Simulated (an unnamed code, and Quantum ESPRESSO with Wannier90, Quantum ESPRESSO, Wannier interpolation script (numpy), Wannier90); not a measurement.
**Do two codes agree on the Hall response of 1T NiSSe monolayer?**

Aim: run one cell of 1T NiSSe monolayer through two programs and see how far the Hall conductivities agree.

Program: unnamed code, and Quantum ESPRESSO with Wannier90. Level of theory: PBE, plane waves, spinors with spin–orbit coupling; Wannier interpolation. Results are calculated unless marked as measured.

## Step 1: The starting structure

The cell holds 3 atoms: 1 Ni, 1 S and 1 Se. Its edges and angles: a = 3.245 Å, b = 3.245 Å, c = 15.720 Å, α = 90.0°, β = 90.0°, γ = 120.0°. own sheet built from covalent radii, 13 A of vacuum; start for a relaxation. Vacuum lies along c.

 

## Step 2: Coarse relaxation

The built sheet is only a guess, so atoms and in-plane cell are relaxed first, cheaply: no spin–orbit coupling and a coarse mesh. The height of the cell is held.

input.yaml

```yaml
crystal:
  lattice:
    - [3.24478, 0.0, 0.0]
    - [-1.62239, 2.810062, 0.0]
    - [0.0, 0.0, 15.72]
  atoms:
    - { symbol: Ni, position: [0.0, 0.0, 0.5053087] }
    - { symbol: S, position: [0.33333333, 0.66666667, 0.5839142] }
    - { symbol: Se, position: [0.66666667, 0.33333333, 0.4107771] }
kpoints:
  mp_grid: { grid: [6, 6, 1] }
scf:
  occupations: { method: fermi_dirac, width: 0.05 }
  max_iter: 100
hamiltonian:
  xc: pbe
relax:
  adjacent_minimum: "off"
  f_tol: 0.05
  max_steps: 40
  cell: { fix: [c, alpha, beta] }
```

On the command line:

```console
$ dft run input.yaml --threads 4 --pin off --max-ram 10240MiB --backend cpu --events-out ev --progress --plain --runs-dir out
```

Numbers of over 12 decimals in the logs are rounded to 6 here.

The program printed:

```text
Engine: dft, aarch64-unknown-linux-gnu
Pseudopotentials: kind: paw
Pseudopotential: Ni, paw, valence charge 18, recommended cutoff 420 eV (normal), Ni.paw
Pseudopotential: S, paw, valence charge 6, recommended cutoff 420 eV (normal), S.paw
Pseudopotential: Se, paw, valence charge 16, recommended cutoff 420 eV (normal), Se.paw
Functional definition: PBE
  parameter kappa = 0.804
[...]
F+E_penalty+E_count = -12211.53338181 eV   max|allowed force component| = 2.044e-3 eV/Å   (the final SCF, on the basis selected at the relaxed cell)
  cell:  # Å, volume = 161.4788 Å³
    - [3.444024, 0, 0]
    - [-1.722012, 2.982612, 0]
    - [0, 0, 15.72]
  atoms:
    - { symbol: Ni, position: [-1.2303010753834146e-18, 0, 0.503328] }
    - { symbol: S, position: [0.333333, 0.666667, 0.574962] }
    - { symbol: Se, position: [0.666667, 0.333333, 0.421711] }
[key lines of the parts left out:]
SCF converged after 11 iterations
Free energy (F): -12211.533382 eV
Fermi energy:    -0.149320 eV
P = ⅓ Tr σ = 0.0230 GPa (0.230 kbar)
```

The job ended after 4.9 s (4 threads of Arm Neoverse V2, shared host; peak memory 0.42 GiB).

The steps of the relaxation:

| step | energy less that of the first step (eV) | largest force component (eV/Å) | pressure (GPa) | volume (Å³) |
| --- | --- | --- | --- | --- |
| 1 | 0.0000 | 0.3139 | 1.22 | 143.34 |
| 2 | -0.1578 | 0.4836 | 0.28 | 154.97 |
| 3 | -0.1849 | 0.1906 | -0.28 | 165.89 |
| 4 | -0.1981 | 0.1095 | -0.17 | 161.53 |
| 5 | -0.1984 | 0.0658 | 0.17 | 161.06 |
| 6 | -0.1989 | 0.0005 | -0.01 | 161.48 |
| 7* | -0.2011 | 0.0020 | 0.02 | 161.48 |

Relaxation steps marked * repeat the geometry before them on a plane-wave basis chosen anew for their cell, so energy and pressure can jump there.

The run keeps the 6 symmetry operations that it works with, so distortions that break them were not tested.

| cell as run | before | after | change |
| --- | --- | --- | --- |
| a (Å) | 3.245 | 3.444 | +6.1 % |
| b (Å) | 3.245 | 3.444 | +6.1 % |

The atoms that moved most (Å, along periodic axes as changes of fractional coordinates times the final cell, across vacuum about the mean position):

| atom | dx | dy | dz | length |
| --- | --- | --- | --- | --- |
| Se3 | 0.000 | 0.000 | 0.172 | 0.172 |
| S2 | 0.000 | 0.000 | -0.141 | 0.141 |
| Ni1 | 0.000 | 0.000 | -0.031 | 0.031 |

Final coordinates:

```
Ni S Se
1.0
     3.44402    0.00000    0.00000
    -1.72201    2.98261    0.00000
     0.00000    0.00000   15.72000
Ni S Se
1 1 1
Direct
  0.00000 0.00000 0.50333
  0.33333 0.66667 0.57496
  0.66667 0.33333 0.42171
```

## Step 3: Relaxation

A finer mesh and a tighter force limit finish the relaxation; a new start also renews the basis for the changed cell.

input.yaml

```yaml
crystal:
  lattice:
    - [3.4440239127, 0.0, 0.0]
    - [-1.7220119564, 2.9826121997, 0.0]
    - [0.0, 0.0, 15.72]
  atoms:
    - { symbol: Ni, position: [0.0, 0.0, 0.503327791] }
    - { symbol: S, position: [0.3333333333, 0.6666666667, 0.5749616834] }
    - { symbol: Se, position: [0.6666666667, 0.3333333333, 0.4217105256] }
kpoints:
  mp_grid: { grid: [8, 8, 1] }
scf:
  occupations: { method: fermi_dirac, width: 0.05 }
  max_iter: 100
hamiltonian:
  xc: pbe
relax:
  adjacent_minimum: "off"
  f_tol: 0.01
  max_steps: 60
  cell: { fix: [c, alpha, beta] }
```

The program printed:

```text
[...]
Crystal: 3 atoms, lattice volume = 161.479 Å³
Basis set: ecut = 420 eV, 3137 PW (Γ), exchange–correlation on 48×48×216 points (8 copies of the dense FFT grid, shifted against one another)
Bands: 24, of which v1, the nominal top of the filled ones, is band 20 counted from 1 (19 counted from 0)
Symmetry: 6 space group operations
[...]
k-points: 10 of 64 (time reversal used)
[...]
0.000000       0.000000      -0.009101
  P = ⅓ Tr σ = -0.0084 GPa (-0.084 kbar)
--- Relaxed structure (2 steps of the walk, 2 accepted, 1 SCFs on fresh bases) ---
[...]
cell:  # Å, volume = 161.2508 Å³
    - [3.441592, 2.884708148999399e-11, 0]
    - [-1.720796, 2.980506, 0]
    - [0, 0, 15.72]
  atoms:
    - { symbol: Ni, position: [0, 0, 0.503354] }
    - { symbol: S, position: [0.333333, 0.666667, 0.575109] }
    - { symbol: Se, position: [0.666667, 0.333333, 0.421537] }
[key lines of the parts left out:]
SCF converged after 8 iterations
Free energy (F): -12211.552059 eV
Fermi energy:    -0.195468 eV
```

Elapsed: 2.7 s, on 4 threads; peak memory 0.43 GiB; 9.5 s of CPU time.

Little changed from the start: no atom moved by 0.005 Å and no cell edge by 0.1 %.

## Step 4: SCF on spinors, the unnamed code

Without spin–orbit coupling the spin Hall conductivity of a non-magnetic crystal vanishes, so the run uses two-component states. It also sets the energy scale for the windows of the Wannier step. A path through the zone is solved too, as a test for the model.

input.yaml

```yaml
crystal:
  lattice:
    - [3.4415918057, 0.0, 0.0]
    - [-1.7207959029, 2.9805059332, 0.0]
    - [0.0, 0.0, 15.72]
  atoms:
    - { symbol: Ni, position: [0.0, 0.0, 0.5033540517] }
    - { symbol: S, position: [0.3333333333, 0.6666666667, 0.5751085572] }
    - { symbol: Se, position: [0.6666666667, 0.3333333333, 0.4215373912] }
kpoints:
  mp_grid: { grid: [7, 7, 1] }
  band_path:
    path:
      - [0.0, 0.0, 0.0]
      - [0.5, 0.0, 0.0]
      - [0.3333333333, 0.3333333333, 0.0]
      - [0.0, 0.0, 0.0]
    npoints: 15
scf:
  occupations: { method: fermi_dirac, width: 0.05 }
  n_extra_bands: 8
  max_iter: 120
hamiltonian:
  xc: pbe
magnetization:
  noncollinear: true
  spin_orbit: true
output:
  write_bands: true
  eigenvalues: true
checkpoint:
  write: ck
```

The program printed:

```text
[...]
non-collinear run that drives no moment, with spin-orbit: no starting moment large enough to seed its density (crystal.atoms[].spin), no starting occupations that ask for one, no magnetisation constraint and no magnetic field, so the semilocal B_xc is pinned to zero
Crystal: 3 atoms, lattice volume = 161.251 Å³
Basis set: ecut = 420 eV, 3137 PW (Γ)
[...]
k-point 0: bands = [... 36 lower, -0.4312, -0.4312, -0.2531, -0.2531, 1.3190, 1.3190, 1.4388, 1.4388, ... 4 higher]
  k-point 1: bands = [... 36 lower, -0.8255, -0.6935, -0.6195, -0.5993, 0.4539, 0.4573, 1.2676, 1.2706, ... 4 higher]
  k-point 2: bands = [... 36 lower, -1.4260, -1.4073, -1.1480, -1.1131, 0.1876, 0.2010, 1.1811, 1.1827, ... 4 higher]
  k-point 7: bands = [... 36 lower, -2.0847, -2.0516, -1.6605, -1.6350, 0.0182, 0.0847, 0.6563, 0.6800, ... 4 higher]
[key lines of the parts left out:]
SCF converged after 11 iterations
Magnetization: |M| = 0.0000 μB,  M = (+0.0000, +0.0000, +0.0000) μB
Free energy (F): -12212.035369 eV
Fermi energy:    -0.153859 eV
```

The job ended after 16 s (4 threads; peak memory 0.94 GiB).

This step gave:

| Item | Value |
| --- | --- |
| Fermi energy | -0.1539 eV |
| gap, the smaller of mesh and path | 0.249 eV |

The run, held to time reversal, converged; its Fermi energy lies at -0.15 eV on this program's zero.

## Step 5: Topological invariants

The run restarts from the converged density, follows the filled states over planes of the zone, and reads parities where the symmetry of the state allows it.

input.yaml, the sections that differ from step 4:

```yaml
kpoints:
  mp_grid: { grid: [7, 7, 1] }
checkpoint:
  read: ck
output:
  topological_invariants: true
# crystal, scf, hamiltonian, magnetization: as in step 4
```

The program printed:

```text
[...]
Crystal: 3 atoms, lattice volume = 161.251 Å³
Basis set: ecut = 420 eV, 3137 PW (Γ)
Bands: 48, of which v1, the nominal top of the filled ones, is band 40 counted from 1 (39 counted from 0)
Symmetry: 6 space group operations + 6 with time reversal
[...]
k-points: 8 of 49 (time reversal used)
[...]
--- Topological invariants of the lowest 40 bands, as many as the electrons (of this functional, at the state reached) ---
  two sampled axes: the sheet's index is ν = 0
  bands 40 and 41 are separated throughout the plane, as estimated from the states at the SCF's k-points
  smallest direct gap kept (no minimum is searched for): 0.6699 eV, known to 7.7e-4 eV, at k = (0.0052, 0.7857, 0.0000) in reciprocal vectors
  plane       ν
  k3 = 0      0
[key lines of the parts left out:]
Converged-ψ floor refinement (derivative, response, wavefunction or occupation consumer): ⟨swp⟩=7.2  Hψ=2790  notcnv=0
SCF converged after 3 iterations
Magnetization: |M| = 0.0000 μB,  M = (+0.0000, +0.0000, +0.0000) μB
Free energy (F): -12212.035369 eV
Fermi energy:    -0.153711 eV
```

The job ended after 18 s (4 threads; peak memory 0.99 GiB).

Planes of the zone:

| normal | place | result |
| --- | --- | --- |
| b3 | centre | ν = 0 |

The Z₂ index is 0: no edge states are protected by time reversal.

## Step 6: The Wannier set

The dense sums are done on a tight-binding model made from this coarse mesh. The frozen window covers the Fermi energy, where the model has to be best; the outer window reaches high to give the trial orbitals states to project on.

Trial orbitals: Ni 4s, Ni 3d, S 3s, S 3p, Se 4s and Se 4p (28 spinor functions). The windows are counted from -0.13 eV, midway between the highest filled and the lowest empty state of the run before: outer to 11.3 eV above it, frozen to 3.1 eV.

Edit input.yaml of step 5 so:

```diff
@@ -23,2 +23,12 @@
 output:
-  topological_invariants: true
+  wannier:
+    kmesh: [5, 5, 1]
+    projections:
+      - { species: Ni, l: s, shell: 4 }
+      - { species: Ni, l: d, shell: 3 }
+      - { species: S, l: s, shell: 3 }
+      - { species: S, l: p, shell: 3 }
+      - { species: Se, l: s, shell: 4 }
+      - { species: Se, l: p, shell: 4 }
+    seedname: w
+    disentanglement: { window: [-15.31, 11.14], frozen_window: [-15.31, 3.0] }
```

The program printed:

```text
[...]
Crystal: 3 atoms, lattice volume = 161.251 Å³
Basis set: ecut = 420 eV, 3137 PW (Γ)
Bands: 48, of which v1, the nominal top of the filled ones, is band 40 counted from 1 (39 counted from 0)
Symmetry: 6 space group operations + 6 with time reversal
[...]
k-points: 8 of 49 (time reversal used)
Projection manifold: j_resolved (fully-relativistic pseudo-atomic orbitals)
[...]
k-point 0: bands = [... 36 lower, -0.4311, -0.4311, -0.2529, -0.2529, 1.3192, 1.3192, 1.4390, 1.4390, ... 4 higher]
  k-point 1: bands = [... 36 lower, -0.8254, -0.6933, -0.6193, -0.5992, 0.4541, 0.4574, 1.2677, 1.2708, ... 4 higher]
  k-point 2: bands = [... 36 lower, -1.4258, -1.4071, -1.1479, -1.1129, 0.1877, 0.2011, 1.1813, 1.1829, ... 4 higher]
  k-point 7: bands = [... 36 lower, -2.0846, -2.0514, -1.6603, -1.6348, 0.0183, 0.0848, 0.6565, 0.6801, ... 4 higher]
[key lines of the parts left out:]
SCF converged after 3 iterations
Magnetization: |M| = 0.0000 μB,  M = (+0.0000, +0.0000, +0.0000) μB
Free energy (F): -12212.035369 eV
Fermi energy:    -0.153711 eV
```

Run time: 13 s. Hardware: 4 threads; peak memory 0.92 GiB; 49 s of CPU time.

The run warns that some states missed the solver's threshold; the test on the path below shows whether that reached the model.

The run wrote the overlaps, projections and energies for the next step.

## Step 7: Sums over the zone

Now the model is summed over the zone. Several meshes show the convergence; the finer ones use the symmetry of the state to skip equivalent points.

A script picks the subspace from the projections, lowers the spread by a short descent, and takes spin and orbital operators from the orthonormalised projections. Pairs of states closer than 0.02 eV are damped in the spin and orbital sums (the key broadening serves the optics alone). Meshes are rounded to multiples of the Wannier mesh, and the results are averaged over the point group, which imposes its zeros and equalities. The tops of the windows are set anew from the energies on the Wannier mesh. The cell holds 15.7 Å along the normal, vacuum included. Logs give S/cm of that cell; tables and results give the sheet's conductance, and components with a current or field along the normal have no meaning.

berry.in

```
seed = w
model = projections
fermi_energy = -0.12862
temperature = 300
threads = 4
meshes = 55 55 1  115 115 1  175 175 1
reduce_mesh = true
outer_window = -15.31 11.13
frozen_window = -15.31 3.00
subspace_iterations = 15
spread_steps = 150
start = atomic
broadening = 0.1
plane = -0.5 -0.5 -0.0  1 0 0  0 1 0
plane_points = 61
bands_file = bands.tsv
path = 0 0 0  0.5 0 0  0.33333333 0.33333333 0  0 0 0
check_window = 1.62
```

On the command line:

```console
$ python berry.py berry.in
```

The program printed:

```text
Wannier interpolation of Berry-phase quantities

 bands 68, functions 28, k-points 25 (5 5 1), neighbours 8
 states in the outer window: 46 to 48; frozen: 26 to 26
 subspace: Omega_I = 27.9333 A^2 after 15 iterations; least singular value of the projections 3.42e-01; spread descent 109 steps; share on the trial orbitals 0.9833
 total spread 33.7996 A^2
   n      centre (A)                     spread (A^2)
   1    0.0000   -0.0004    7.8899     3.6876
   2    0.0000   -0.0004    7.8899     3.6876
   3    0.0000    0.0000    7.9112     0.4776
   4    0.0000    0.0000    7.9112     0.4776
   5    0.0000   -0.0008    7.9076     0.4825
   6    0.0000   -0.0008    7.9076     0.4825
[...]
sums are averaged over 12 operations of the point group (6 with time reversal)

 bands on the path within 1.62 eV of the Fermi level: miss against the run's own, r.m.s. 16.1 meV, largest 59 meV (633 levels)
 model ready after 2 s

 anomalous Hall conductivity at the Fermi level (S/cm)
   mesh            T = 0: yz          zx          xy    |  T: yz          zx          xy       seconds   points summed
   55   55    1          0.0         0.0         0.0  |         0.0         0.0         0.0       1.0      3025
  115  115    1          0.0         0.0         0.0  |         0.0         0.0         0.0       0.5      1400
  175  175    1          0.0         0.0         0.0  |         0.0         0.0         0.0       1.0      3000
 mesh 55 55 1: spin Hall z:xy x:yz y:zx      -3.6      -0.6      -1.3; orbital    -519.8    -129.8    -241.5; Nernst   0.000   0.000   0.000
 mesh 115 115 1: spin Hall z:xy x:yz y:zx      -3.6      -0.6      -1.3; orbital    -518.8    -129.8    -241.4; Nernst   0.000   0.000   0.000
 mesh 175 175 1: spin Hall z:xy x:yz y:zx      -3.6      -0.6      -1.3; orbital    -518.8    -129.8    -241.4; Nernst   0.000   0.000   0.000
 largest part removed by the averaging on the shifted mesh 55 55 1 (noise of model and mesh): ahc 0, shc 0, ohc 14

 at the Fermi level, T = 300 K: states below 22.001, density of states 0.035 /eV a cell
[...]
plasma energies xx yy zz (eV):    0.121    0.121    0.000
[...]
spin Hall conductivity ((hbar/e) S/cm); rows current, columns field
   x        -0.1        0.0        0.0
             0.0        0.1       -0.6
             0.0        1.3        0.0
   y         0.0        0.1        0.6
             0.1        0.0        0.0
            -1.3        0.0        0.0
   z         0.0       -3.6        0.0
             3.6        0.0        0.0
             0.0        0.0        0.0
 orbital (atom-centred) Hall conductivity ((hbar/e) S/cm); rows current, columns field
   x       -34.0        0.0        0.0
             0.0       34.0     -129.8
             0.0      241.4        0.0
   y         0.0       34.0      129.8
            34.0        0.0        0.0
          -241.4        0.0        0.0
   z         0.0     -518.8        0.0
           518.8        0.0        0.0
             0.0        0.0        0.0
[...]
curvature map on 61 x 61 points: largest |Omega| x y z (A^2)        2.0        2.0        7.8

 done after 6 s
```

The job ended after 6.8 s (4 threads; peak memory 0.14 GiB; 14 s of CPU time).

The model follows the run's bands within 1.62 eV of the Fermi energy to 16 meV r.m.s. and 59 meV at worst, inside the 50 and 400 meV that were set as limits.

On the meshes from coarse to fine the spin Hall component z:xy at 300 K reads -0.015, -0.015 and -0.015 (hbar/e) e²/h. The value is small.

T = 300 K, mesh [175, 175, 1]. The spin Hall conductivity, z:xy by shift of the Fermi energy, zero at the neutral filling:

shift of the Fermi energy (eV), spin Hall conductivity, z:xy ((hbar/e) e²/h) and a bar from the least value:
```
    -1.50      -0.13 ###
    -1.40       0.15 ##########
    -1.30       0.33 ##############
    -1.20       0.43 ################
    -1.10       0.48 ##################
    -1.00       0.40 ################
    -0.90       0.30 #############
    -0.80       0.31 ##############
    -0.65       1.00 ##############################
    -0.55       0.95 #############################
    -0.45       0.38 ###############
    -0.35       0.44 #################
    -0.25       0.31 ##############
    -0.15       0.04 #######
    -0.05      -0.01 ######
     0.00      -0.01 ######
     0.05      -0.01 ######
     0.15       0.01 ######
     0.25      -0.04 #####
     0.35      -0.26 
     0.45      -0.25 
     0.55       0.02 #######
     0.65      -0.17 ##
     0.80       0.06 ########
     0.90       0.46 #################
     1.00       0.46 #################
     1.10       0.46 #################
     1.20       0.50 ##################
     1.30       0.54 ###################
     1.40       0.55 ###################
     1.50       0.22 ###########
```

## Step 8: The state with spin–orbit coupling, Quantum ESPRESSO

The second program starts from the same cell.

scf.in

```
&control
  calculation = 'scf', prefix = 'w', outdir = './tmp', pseudo_dir = './pseudo'
/
&system
  ibrav = 0, nat = 3, ntyp = 3
  ecutwfc = 83
  occupations = 'smearing', smearing = 'fd', degauss = 0.003675
  nbnd = 49
  noncolin = .true., lspinorb = .true.
/
&electrons
  conv_thr = 1e-09, mixing_beta = 0.4, mixing_mode = 'plain', electron_maxstep = 100
/
CELL_PARAMETERS angstrom
 3.44159181 0.00000000 -0.00000000
 -1.72079590 2.98050593 0.00000000
 -0.00000000 0.00000000 15.72000000
ATOMIC_SPECIES
 Ni 1.0 Ni.upf
 S 1.0 S.upf
 Se 1.0 Se.upf
ATOMIC_POSITIONS crystal
 Ni -0.00000000 0.00000000 0.50335405
 S 0.33333333 0.66666667 0.57510856
 Se 0.66666667 0.33333333 0.42153739
K_POINTS automatic
 7 7 1 0 0 0
```

On the command line:

```console
$ OMP_NUM_THREADS=1 mpirun -n 4 pw.x -nk 4 -in scf.in > scf.out
```

The program printed:

```text
[excerpt: banner, timings and solver notes left out]
Program PWSCF v.7.5 starts
     bravais-lattice index     =            0
     lattice parameter (alat)  =       6.5037  a.u.
     unit-cell volume          =    1088.1744 (a.u.)^3
     number of atoms/cell      =            3
     number of atomic types    =            3
     number of electrons       =        40.00
     number of Kohn-Sham states=           49
[...]
Called by electrons:
     Called by c_bands:
     Called by *egterg:
     Called by h_psi:
     General routines
     Parallel routines
=------------------------------------------------------------------------------=
   JOB DONE.
=------------------------------------------------------------------------------=
=------------------------------------------------------------------------------=
   JOB DONE.
=------------------------------------------------------------------------------=
[key lines of the parts left out:]
!    total energy              =    -600.08131926 Ry
the Fermi energy is    -0.0469 ev
convergence has been achieved in  13 iterations
```

Numbers from this step:

- Fermi energy: -0.0469 eV

The run, held to time reversal, converged; its Fermi energy lies at -0.05 eV on this program's zero.

(Continued in part 2 of 2.)

[Logs and program files are shortened in this print: banners, set-up blocks, solver, clock and traceback lines can be left out without a mark of their own.]

[Logs are printed without paths, hosts, clocks, repeated set-up lines and the standing remarks that a program may print on its own settings, such as how far it seeks lower states.]

[Hosts, paths, dates, database ids (printed as entryN), source tags and the programs' standing remarks are cut or masked in the printed files.]

[Where a cell is said to come from a database of computed structures, the database is the Materials Project.]

[Lattice constants of own cells that a recipe calls measured were typed without a cited source.]
